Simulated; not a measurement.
# Calculated records

ZrSn2Os2: relaxing a made-up structure. It takes space group I4/mmm (No. 139, tetragonal). Conventional cell: a = 4.368 Å, b = 4.368 Å, c = 10.824 Å, α = 90.00°, β = 90.00°, γ = 90.00°. Nearest to Os lie 4 Sn at 2.58 Å and 4 Os at 3.09 Å and 4 Zr at 3.48 Å. Nearest to Sn lie 4 Os at 2.58 Å and 1 Sn at 2.65 Å and 4 Zr at 3.36 Å. Zr has 8 Sn at 3.36 Å and 8 Os at 3.48 Å nearest. Farther neighbours are not listed. The calculation used DFT, PBE, plane-wave PAW, files of the set soft_1, scalar-relativistic, no spin, cell and ions relaxed at zero pressure; PAW set soft_1, with cutoff 420 eV, 9×9×9 k-mesh, Fermi-Dirac occupations, smearing width 0.05 eV, PAW set soft 1. The space group, relaxed is I4/mmm, the conventional cell is a = 4.368, b = 4.368, c = 10.824 Å; α = 90.0°, β = 90.0°, γ = 90.0° and the volume per atom is 20.65 Å³ (guess 18.90). It took 1 run, 17 s in all on 4 threads of Intel Xeon Platinum 8488C (Sapphire Rapids), shared host (the runs of this entry). ZrSn2Os2 relaxes to I4/mmm with a = 4.368, b = 4.368 and c = 10.824 Å. The guessed volume was 8 % too small. Spin-orbit coupling is left out, which can matter for elements this heavy. The runs have no spin, and magnetism wasn't tested.

```xyz
5
Lattice="-2.1840 2.1840 5.4122 2.1840 -2.1840 5.4122 2.1840 2.1840 -5.4122" Properties=species:S:1:pos:R:3 pbc="T T T"
Os    2.1840    0.0000    2.7061
Os    0.0000    2.1840    2.7061
Sn    0.0000    0.0000    6.7393
Sn    0.0000    0.0000    4.0852
Zr    0.0000    0.0000    0.0000
```

[Logs are printed without paths, hosts, clocks, repeated set-up lines and the standing remarks that a program may print on its own settings, such as how far it seeks lower states.]

[Hosts, paths, dates, database ids (printed as entryN), source tags and the programs' standing remarks are cut or masked in the printed files.]
